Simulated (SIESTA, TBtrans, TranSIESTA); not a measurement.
# 5 layers of Au in Ag(111), on the host's in-plane sites: electron transport, part 2 of 4

How does 5 layers of Au in Ag(111), on the host's in-plane sites carry current as the voltage rises? The current runs along the third cell vector; the first and last atoms are layers of the leads.

SIESTA 5.4.2, TranSIESTA 5.4.2 and TBtrans 5.4.2; LDA, numerical atomic orbitals (SZP), PseudoDojo norm-conserving files converted to PSML; Green functions with half-infinite leads (the session's first sound run).

So far. Step 2 (One principal layer of the lead): SIESTA lists orbital radii in bohr. The longest on the lead's atoms, 6.78 bohr, is 3.59 Å, so two such orbitals overlap up to 7.17 Å; the nearest atoms of layers two apart are 9.73 Å apart. The projectors of the pseudopotentials let the Hamiltonian reach a little farther than the overlap. Step 3 (The junction at zero bias): The open region is not held to a fixed charge; it ends 0.0014 electron under neutrality, which is small.

**4. Transmission at zero bias**

This step: LDA, numerical atomic orbitals (SZP), PseudoDojo norm-conserving files converted to PSML; open system by non-equilibrium Green functions (TBtrans 5.4.2).

With the Hamiltonian fixed, the transmission follows on an energy grid along the real axis; no further self-consistency is needed.

Input file TBT.fdf:

```
TS.Voltage 0 eV
%block TBT.k
  18 0 0 0.0
  0 18 0 0.0
  0 0 1 0.0
%endblock TBT.k
%block TBT.Contour.line
  from -1.02 eV to 1.02 eV
  delta 0.04 eV
  method mid-rule
%endblock TBT.Contour.line
TBT.T.Bulk true
TBT.DOS.Gf true
TBT.T.Eig 0
TBT.Elecs.Eta 0.0001 eV
%include DEV.fdf
```

Run with:

```console
> OMP_NUM_THREADS=1 mpirun -n 4 tbtrans TBT.fdf > main.tbt0.out
```

Output:

```text
[set-up: chosen lines alone; mixer, timer, moment and ruler lines and repeats of a warning are left out throughout]
                           *  WELCOME TO TBtrans  *
reinit: Reading from file TBT.fdf
reinit: System Label: DEV
tbt: Number of transport k-points = 164
tbt: Electronic temperature (reference)             =  300.0000 K
tbt: No applied bias
tbt:           >> Electrodes <<
tbt: >> Left
tbt:   Chemical shift                               =    0.000000 eV
tbt:   Electronic temperature                       =  300.000000 K
tbt:   Electrode self-energy imaginary Eta          =  0.1000E-03 eV
tbt: >> Right
tbt:   Chemical shift                               =    0.000000 eV
tbt:   Electronic temperature                       =  300.000000 K
tbt:   Electrode self-energy imaginary Eta          =  0.1000E-03 eV
ts:              >> TBtrans contour <<
 Left principal cell is perfect!
 Right principal cell is perfect!
Region (12): [A]-device
  [ 4 -- 15 ]
  [ 1 -- 3 ]
  [ 4 -- 5 ]
  [ 16 -- 18 ]
  [ 14 -- 15 ]
Region (7): [TRI] device region
tbt: [memory] sum of electrode and sparse: 3.101 MB
tbt: Estimated file size of DEV.TBT.nc: 7.571 MB
[...]
Currents (ensure entire Fermi function window):
Left -> Right, V [V] / I [A]:  0.00000     V /  0.00000     A
Left -> Right, V [V] / P [W]:  0.00000     V /  0.00000     W
```

It took 23 s on 4 MPI ranks of Arm Neoverse V1, shared host; peak memory 0.17 GiB.

Numbers from this step:

```yaml
transmission_at_the_fermi_level: 0.7774
open_channels_of_the_lead: 0.8238
conductance: 0.7766 G₀
conductance_per_area: 8.07e14 S/m²
```

One spin. Transmission against energy, zero at the Fermi level:

energy (eV), transmission and a bar from the least value:
```
   -1.000      0.624 
   -0.920      0.621 
   -0.800      0.641 ###
   -0.720      0.648 ####
   -0.600      0.643 ###
   -0.520      0.637 ##
   -0.440      0.634 ##
   -0.320      0.680 ########
   -0.240      0.723 #############
   -0.160      0.763 ###################
   -0.040      0.777 #####################
    0.000      0.777 #####################
    0.040      0.777 #####################
    0.160      0.776 ####################
    0.240      0.773 ####################
    0.320      0.770 ####################
    0.440      0.758 ##################
    0.520      0.770 ####################
    0.600      0.767 ###################
    0.720      0.760 ##################
    0.800      0.803 ########################
    0.920      0.848 ##############################
    1.000      0.847 ##############################
```

At the mean Fermi level; k in fractions of b1, b2. Transmission by k, the first 40 of 164 rows:

```tsv
k1	k2	weight	t
-0.4444	1.45e-17	0.006173	0.8824
-0.3889	2.33e-17	0.006173	0.9998
-0.3333	3.21e-17	0.006173	0.9491
-0.2778	1.97e-17	0.006173	0.9161
-0.2222	7.24e-18	0.006173	0.9836
-0.1667	1.60e-17	0.006173	0.9733
-0.1111	3.62e-18	0.006173	0.9756
-0.05556	1.81e-18	0.006173	0.1094
0	0	0.003086	1.76e-10
0.5	-4.10e-17	0.003086	0.7966
-0.4444	0.05556	0.006173	0.9809
-0.3889	0.05556	0.006173	0.9635
-0.3333	0.05556	0.006173	0.9923
-0.2778	0.05556	0.006173	0.9233
-0.2222	0.05556	0.006173	0.9343
-0.1667	0.05556	0.006173	0.9998
-0.1111	0.05556	0.006173	0.9497
-0.05556	0.05556	0.006173	0.9999
0	0.05556	0.006173	0.1094
0.05556	0.05556	0.006173	0.1094
0.1111	0.05556	0.006173	0.9999
0.1667	0.05556	0.006173	0.9497
0.2222	0.05556	0.006173	0.9998
0.2778	0.05556	0.006173	0.9344
0.3333	0.05556	0.006173	0.9233
0.3889	0.05556	0.006173	0.9923
0.4444	0.05556	0.006173	0.9634
0.5	0.05556	0.006173	0.9807
-0.4444	0.1111	0.006173	1.54e-14
-0.3889	0.1111	0.006173	0.9647
-0.3333	0.1111	0.006173	0.965
-0.2778	0.1111	0.006173	0.9877
-0.2222	0.1111	0.006173	0.9108
-0.1667	0.1111	0.006173	0.9486
-0.1111	0.1111	0.006173	0.999
-0.05556	0.1111	0.006173	0.9497
0	0.1111	0.006173	0.9756
0.05556	0.1111	0.006173	0.9999
0.1111	0.1111	0.006173	0.9756
0.1667	0.1111	0.006173	0.9497
```

Mulliken DOS an atom, one spin over height of the atomic layer and energy from the Fermi level.

Ten even steps from '_' (0.080 states/eV) to '@' (0.207 states/eV), each cell a mean:
```
--======++++++====--==--
--==++**######**++======
++##%%%%##**##%%%%%%**==
%%@@**==--::--==**%%@@%%
====--::::::::::----++++
..::::::------::::::::::
..::::::::::::::::::::..
..::::::::::::::::::::..
::::::::::::::::::::::..
::::::----::----::::::::
::------==--==--------::
----==============--==--
======++******++====++==
--==++@@@@@@@@%%++====++
==####%%**++**%%####++--
%%%%==--::..::--++%%@@##
==--..__________..--++++
________________________
____..............______
__....::::::::::......__
......::------::........
......--======--........
```
Columns: height of the atomic layer (Å) from 8.39 to 34.9; rows upwards: energy from the Fermi level (eV) from -1 to 1.

One spin. Table of open channels of the lead by energy, zero at the Fermi level:

energy (eV), open channels of the lead and a bar from the least value:
```
   -1.000      0.651 
   -0.920      0.670 ##
   -0.800      0.670 ##
   -0.720      0.670 ##
   -0.600      0.670 ##
   -0.520      0.707 #######
   -0.440      0.744 ############
   -0.320      0.781 #################
   -0.240      0.818 ######################
   -0.160      0.824 #######################
   -0.040      0.824 #######################
    0.000      0.824 #######################
    0.040      0.805 ####################
    0.160      0.805 ####################
    0.240      0.805 ####################
    0.320      0.805 ####################
    0.440      0.805 ####################
    0.520      0.805 ####################
    0.600      0.824 #######################
    0.720      0.879 ##############################
    0.800      0.879 ##############################
    0.920      0.879 ##############################
    1.000      0.879 ##############################
```

One spin; device region. Table of density of states, device by energy, zero at the Fermi level; read off at these points:

```tsv
energy (eV)	density of states, device (states/eV)
-1.000	1.39
-0.960	1.34
-0.880	1.29
-0.840	1.27
-0.800	1.23
-0.720	1.13
-0.680	1.09
-0.640	1.06
-0.560	1.02
-0.520	1.24
-0.440	1.57
-0.400	1.92
-0.360	2.05
-0.280	1.92
-0.240	2.02
-0.200	1.94
-0.120	1.72
-0.080	1.66
-0.040	1.60
0.000	1.54
0.040	1.47
0.080	1.43
0.120	1.40
0.200	1.35
0.240	1.33
0.280	1.31
0.360	1.29
0.400	1.29
0.440	1.32
0.520	1.34
0.560	1.34
0.640	1.66
0.680	1.85
0.720	2.08
0.760	2.12
0.800	2.04
0.840	1.91
0.880	1.80
0.960	1.65
1.000	1.61
```

The conductance is 0.777 G0. By hand: With G0 = 2e²/h = 77.48 µS, G = 0.777 × 77.48 µS = 60.2 µS, a resistance of 16.6 kΩ a cell. Per area that is a resistance of 0.00124 Ω µm², or 0.0625 fΩ m² once the contact resistance of the lead's 0.8179 channels (thermal mean) is taken off.

**5. Self-consistent junction under bias, bias 0.1 V**

This step: LDA, numerical atomic orbitals (SZP), PseudoDojo norm-conserving files converted to PSML; open system by non-equilibrium Green functions (TranSIESTA 5.4.2).

The lower lead's level is set to +0.05 eV and the upper one's to -0.05 eV. The run starts from the density of the voltage before, since a large jump in bias often fails to converge.

Input file DEV.fdf:

```
SystemLabel DEV
NumberOfAtoms 18
NumberOfSpecies 2
%block ChemicalSpeciesLabel
  1 47 Ag
  2 79 Au
%endblock ChemicalSpeciesLabel
LatticeConstant 1.0 Ang
%block LatticeVectors
  2.934493 0.000000 0.000000
  1.467247 2.541346 0.000000
  0.000000 0.000000 43.302106
%endblock LatticeVectors
AtomicCoordinatesFormat Ang
%block AtomicCoordinatesAndAtomicSpecies
  0.000000 0.000000 1.198002 1
  1.467247 0.847115 3.594005 1
  2.934493 1.694230 5.990009 1
  0.000000 0.000000 8.386013 1
  1.467247 0.847115 10.782016 1
  2.934493 1.694230 13.178020 1
  0.000000 0.000000 15.591428 2
  1.467247 0.847115 18.022239 2
  2.934493 1.694230 20.453051 2
  0.000000 0.000000 22.883863 2
  1.467247 0.847115 25.314675 2
  2.934493 1.694230 27.728083 1
  0.000000 0.000000 30.124086 1
  1.467247 0.847115 32.520090 1
  2.934493 1.694230 34.916094 1
  0.000000 0.000000 37.312097 1
  1.467247 0.847115 39.708101 1
  2.934493 1.694230 42.104104 1
%endblock AtomicCoordinatesAndAtomicSpecies
XC.Functional LDA
XC.Authors PW92
PAO.BasisSize SZP
PAO.EnergyShift 0.01 Ry
PAO.SplitNorm 0.15
Mesh.Cutoff 300 Ry
ElectronicTemperature 300 K
Spin non-polarized
MaxSCFIterations 120
SCF.MustConverge true
SCF.DM.Tolerance 0.002
SCF.H.Tolerance 0.03 eV
TS.SCF.DM.Tolerance 0.0001
TS.SCF.H.Tolerance 3.675e-04 Ry
SCF.Mixer.Method Pulay
SCF.Mixer.Weight 0.05
SCF.Mixer.History 4
WriteMullikenPop 1
%block kgrid.MonkhorstPack
  10 0 0 0.0
  0 10 0 0.0
  0 0 2 0.0
%endblock kgrid.MonkhorstPack
%block TS.Elecs
  Left
  Right
%endblock TS.Elecs
%block TS.Elec.Left
  HS ELEC.TSHS
  DM-init bulk
  chemical-potential Left
  semi-inf-direction -A3
  electrode-position 1
  bulk true
  Eta 0.0001 eV
  Out-of-core true
  tbt.Out-of-core false
%endblock TS.Elec.Left
%block TS.Elec.Right
  HS ELEC.TSHS
  DM-init bulk
  chemical-potential Right
  semi-inf-direction +A3
  electrode-position end -1
  bulk true
  Eta 0.0001 eV
  Out-of-core true
  tbt.Out-of-core false
%endblock TS.Elec.Right
%block TS.ChemPots
  Left
  Right
%endblock TS.ChemPots
%block TS.ChemPot.Left
  mu V/2
  contour.eq
    begin
      C-Left
      T-Left
    end
%endblock TS.ChemPot.Left
%block TS.Contour.C-Left
  part circle
  from -130.0 eV + V/2 to -10 kT + V/2
  points 40
  method g-legendre
%endblock TS.Contour.C-Left
%block TS.Contour.T-Left
  part tail
  from prev to inf
  points 10
  method g-fermi
%endblock TS.Contour.T-Left
%block TS.ChemPot.Right
  mu -V/2
  contour.eq
    begin
      C-Right
      T-Right
    end
%endblock TS.ChemPot.Right
%block TS.Contour.C-Right
  part circle
  from -130.0 eV - V/2 to -10 kT - V/2
  points 40
  method g-legendre
%endblock TS.Contour.C-Right
%block TS.Contour.T-Right
  part tail
  from prev to inf
  points 10
  method g-fermi
%endblock TS.Contour.T-Right
TS.Elecs.Neglect.Principal true
TS.Contours.Eq.Pole 2.5 eV
%block TS.Contours.nEq
  neq
%endblock TS.Contours.nEq
%block TS.Contour.nEq.neq
  part line
  from -|V|/2 - 5 kT to |V|/2 + 5 kT
  delta 0.02 eV
  method mid-rule
%endblock TS.Contour.nEq.neq
Diag.ParallelOverK true
SaveElectrostaticPotential true
DM.UseSaveDM true
SolutionMethod transiesta
TS.Voltage 0.1 eV
TS.SCF.dQ.Converge false
TS.Contours.nEq.Eta 0.005 eV
```

Run with:

```console
> OMP_NUM_THREADS=1 mpirun -n 4 siesta DEV.fdf > main.scf0.1.out
```

Output:

```text
[set-up: chosen lines alone; mixer, timer, moment and ruler lines and repeats of a warning are left out throughout]
                           *  WELCOME TO SIESTA  *
reinit: Reading from file DEV.fdf
reinit: System Label: DEV
Semicore shell(s) with  8 electrons included in the valence for Ag
Semicore shell(s) with  8 electrons included in the valence for Au
# WARNING: This information might be incomplete!
siesta: System type = bulk
initatomlists: Number of atoms, orbitals, and projectors:     18   234   359
redata: Spin configuration                          = none
redata: Mesh Cutoff                                 =   300.0000 Ry
redata: Max. number of SCF Iter                     =      120
Total number of electrons:   342.000000
siesta: k-grid: Number of k-points = 116
Electrode: Left has very few k-points in the semi-infinite direction, at least 20 is recommended.
ts: Voltage                                         =    0.1000 Volts
ts: Electronic temperature                          =  300.000000 K
ts: Solution method                                 =    BTD
ts:           >> Electrodes <<
ts: >> Left
ts:   Semi-infinite direction for electrode         = negative wrt. E3
ts:   Chemical shift                                =    0.050000 eV
ts:   Electronic temperature                        =  300.000000 K
ts:   Bulk H, S in electrode region                 =    T
ts: >> Right
ts:   Semi-infinite direction for electrode         = positive wrt. E3
ts:   Chemical shift                                =   -0.050000 eV
ts:   Electronic temperature                        =  300.000000 K
ts:   Bulk H, S in electrode region                 =    T
ts:            >> Residual contour <<
ts:    Number of poles                              =   16
ts:    Number of poles                              =   16
ts:          >> Equilibrium contour <<
ts:         >> non-Equilibrium contour <<
 Left principal cell is perfect!
 Right principal cell is perfect!
Attempting to read DM, EDM from TSDE file... Succeeded...
                     *  WELCOME TO TRANSIESTA  *
InitMesh: MESH = 30 x 30 x 480 = 432000
InitMesh: Mesh cutoff (required, used) =   300.000   339.599 Ry
[...]
transiesta: Charge distribution, target =    342.00000
Total charge                  [Q]  :    341.99863
Device                        [D]  :    227.57893
Left                          [E1] :    56.57868
Left                 / device [C1] :     0.42048
Right                         [E2] :    56.57868
Right                / device [C2] :     0.42053
Other                         [O]  :      0.42132
Excess charge                [dQ]  : -1.37260E-03
ts-q:         D        E1        C1        E2        C2         dQ
ts-q:   227.569    56.579     0.423    56.579     0.418 -0.124E-01
[...]
iscf     Eharris(eV)        E_KS(eV)     FreeEng(eV)     dDmax    Ef(eV) dHmax(eV)
ts-scf:    1   -83083.853073   -83083.973080   -83083.973080  0.001363 -3.775255  2.313550
ts-q:   227.660    56.579     0.439    56.579     0.402  0.798E-01
ts-scf:    2   -83079.557257   -83082.782132   -83082.782132  0.007176 -3.775255 14.990128
ts-q:   227.571    56.579     0.422    56.579     0.419 -0.101E-01
ts-scf:    3   -83083.666958   -83084.014353   -83084.014353  0.007263 -3.775255  0.823282
ts-q:   227.588    56.579     0.422    56.579     0.419  0.824E-02
ts-scf:    4   -83084.139129   -83084.068299   -83084.068299  0.000485 -3.775255  0.504931
ts-q:   227.580    56.579     0.422    56.579     0.419 -0.105E-02
ts-scf:    5   -83083.995201   -83084.038390   -83084.038390  0.000340 -3.775255  0.075488
ts-q:   227.579    56.579     0.422    56.579     0.419 -0.153E-02
ts-scf:    6   -83084.038896   -83084.038982   -83084.038982  0.000151 -3.775255  0.046034
ts-q:   227.579    56.579     0.421    56.579     0.420 -0.137E-02
ts-scf:    7   -83084.035812   -83084.037309   -83084.037309  0.000145 -3.775255  0.083078
ts-q:   227.579    56.579     0.421    56.579     0.420 -0.169E-02
ts-scf:    8   -83084.040156   -83084.038976   -83084.038976  0.000099 -3.775255  0.081540
ts-q:   227.579    56.579     0.421    56.579     0.420 -0.146E-02
ts-scf:    9   -83084.040466   -83084.039615   -83084.039615  0.000035 -3.775255  0.026180
ts-q:   227.579    56.579     0.421    56.579     0.420 -0.149E-02
ts-scf:   10   -83084.039441   -83084.039542   -83084.039542  0.000099 -3.775255  0.008883
ts-q:   227.579    56.579     0.421    56.579     0.420 -0.140E-02
ts-scf:   11   -83084.040486   -83084.039958   -83084.039958  0.000024 -3.775255  0.009649
ts-q:   227.579    56.579     0.421    56.579     0.420 -0.153E-02
ts-scf:   12   -83084.039080   -83084.039605   -83084.039605  0.000017 -3.775255  0.009295
ts-q:   227.579    56.579     0.420    56.579     0.420 -0.139E-02
ts-scf:   13   -83084.040968   -83084.040194   -83084.040194  0.000023 -3.775255  0.005127
ts-q:   227.579    56.579     0.420    56.579     0.420 -0.138E-02
ts-scf:   14   -83084.039762   -83084.039966   -83084.039966  0.000033 -3.775255  0.016579
ts-q:   227.579    56.579     0.420    56.579     0.420 -0.142E-02
ts-scf:   15   -83084.039937   -83084.039981   -83084.039981  0.000021 -3.775255  0.002867
SCF Convergence by DM+H criterion
max |DM_out - DM_in|         :     0.0000205749
max |H_out - H_in|      (eV) :     0.0028670115
     Q(TS) - Q(dev)          :    -0.0014167598
SCF cycle converged after 15 iterations
[...]
siesta: E_KS(eV) =           -74873.5601
[...]
Max    0.263348    constrained
[...]
Max    0.263348    constrained
[...]
transiesta: Charge distribution, target =    342.00000
Total charge                  [Q]  :    341.99858
Device                        [D]  :    227.57905
Left                          [E1] :    56.57868
Left                 / device [C1] :     0.42045
Right                         [E2] :    56.57868
Right                / device [C2] :     0.42040
Other                         [O]  :      0.42132
Excess charge                [dQ]  : -1.41676E-03
[...]
siesta: Final energy (eV):
siesta:  Band Struct. =  -11608.044226
siesta:       Kinetic =   24357.471474
siesta:       Hartree =   16050.948606
siesta:         Edftu =       0.000000
siesta:       Eso     =       0.000000
siesta:    Ext. field =       0.000000
siesta:         Exch. =  -10637.821416
siesta:         Corr. =    -898.524325
siesta:     Bulk bias =       0.000000
siesta:   Exch.-corr. =  -11536.345741
siesta:  Ion-electron =  -58713.340431
siesta:       Ion-ion =  -45032.294055
siesta:       Ekinion =       0.000000
siesta: D3 dispersion =       0.000000
siesta:         Total =  -74873.560148
ts:         E-dN  =       0.047131
ts:     Band Stru =   -7799.454307
ts:       Kinetic =   15771.558269
ts:      Ion-elec =  -58337.907059
ts:         Total =  -83084.039981
siesta:         Fermi =      -3.775255
siesta: Atomic forces (eV/Ang):
siesta:      1    0.000000   -0.000000   -0.017132
siesta:      2   -0.000799   -0.001977    0.003632
siesta:      3   -0.003486   -0.008506   -0.004967
siesta:      4    0.000322    0.000897   -0.044054
siesta:      5    0.000052    0.000056    0.045348
siesta:      6    0.000119    0.000252    0.262187
siesta:      7   -0.000044   -0.000254    0.092312
siesta:      8   -0.000014   -0.000127    0.071060
siesta:      9   -0.000020   -0.000109   -0.005609
siesta:     10   -0.000039    0.000096   -0.076069
siesta:     11    0.000088    0.000347   -0.096810
siesta:     12   -0.000045   -0.000388   -0.263348
siesta:     13   -0.000037   -0.000089   -0.050292
siesta:     14   -0.000020    0.000004    0.001441
siesta:     15   -0.000355   -0.000984   -0.092678
siesta:     16    0.003497    0.008990    0.140265
siesta:     17    0.000796    0.001834    0.006581
siesta:     18    0.000001    0.000001   -0.016078
siesta: ----------------------------------------
siesta:    Tot    0.000014    0.000043   -0.044213
[...]
WARNING: BASIS_ENTHALPY and BASIS_HARRIS_ENTHALPY files are deprecated. They will be removed in future releases.
[...]
Mulliken Atomic Populations:
Atom #   charge [q] valence [e]  Species
     1    -0.000004   19.000004  Ag
     2    -0.000006   19.000006  Ag
     3     0.000446   18.999554  Ag
     4    -0.002680   19.002680  Ag
     5    -0.002384   19.002384  Ag
     6    -0.074927   19.074927  Ag
     7     0.070358   18.929642  Au
     8     0.009033   18.990967  Au
     9     0.001662   18.998338  Au
    10     0.008964   18.991036  Au
    11     0.070463   18.929537  Au
    12    -0.074951   19.074951  Ag
    13    -0.002442   19.002442  Ag
    14    -0.002052   19.002052  Ag
    15    -0.000522   19.000522  Ag
    16     0.000426   18.999574  Ag
    17     0.000037   18.999963  Ag
    18    -0.000004   19.000004  Ag
--------------------
 Total     0.001417
[...]
Job completed
Job completed
```

The job ended after 81 s (4 MPI ranks; peak memory 0.83 GiB).

This step gave:

* excess charge of the open region: -0.00142 e

Electrostatic, planar mean. Table of potential energy less that at 0 V, bias 0.1 V by z:

```tsv
z (Å)	potential energy less that at 0 V, bias 0.1 V (eV)
0	0.0500
2	0.0504
4	0.0507
6	0.0511
8	0.0211
10	0.0107
12	0.00643
14	0.00110
16	0.00277
18	0.00525
20	0.00289
22	5.3e-4
24	9.0e-4
26	6.3e-5
28	-0.00202
30	-0.00308
32	-0.0103
34	-0.0107
36	-0.0372
38	-0.0513
40	-0.0509
42	-0.0505
```

The open region is not held to a fixed charge; it ends 0.0014 electron under neutrality, which is small. Over a third of the bias falls in the electrode layers or within 2 Å of them; a longer scattering region was not tried.

(Continued in part 3 of 4.)

[Logs are printed without paths, hosts, clocks, repeated set-up lines and the standing remarks that a program may print on its own settings, such as how far it seeks lower states.]

[Hosts, paths, dates, database ids (printed as entryN), source tags and the programs' standing remarks are cut or masked in the printed files.]

[The hand estimate by Mott's formula is printed only where it lies within 25 % of the full integral.]
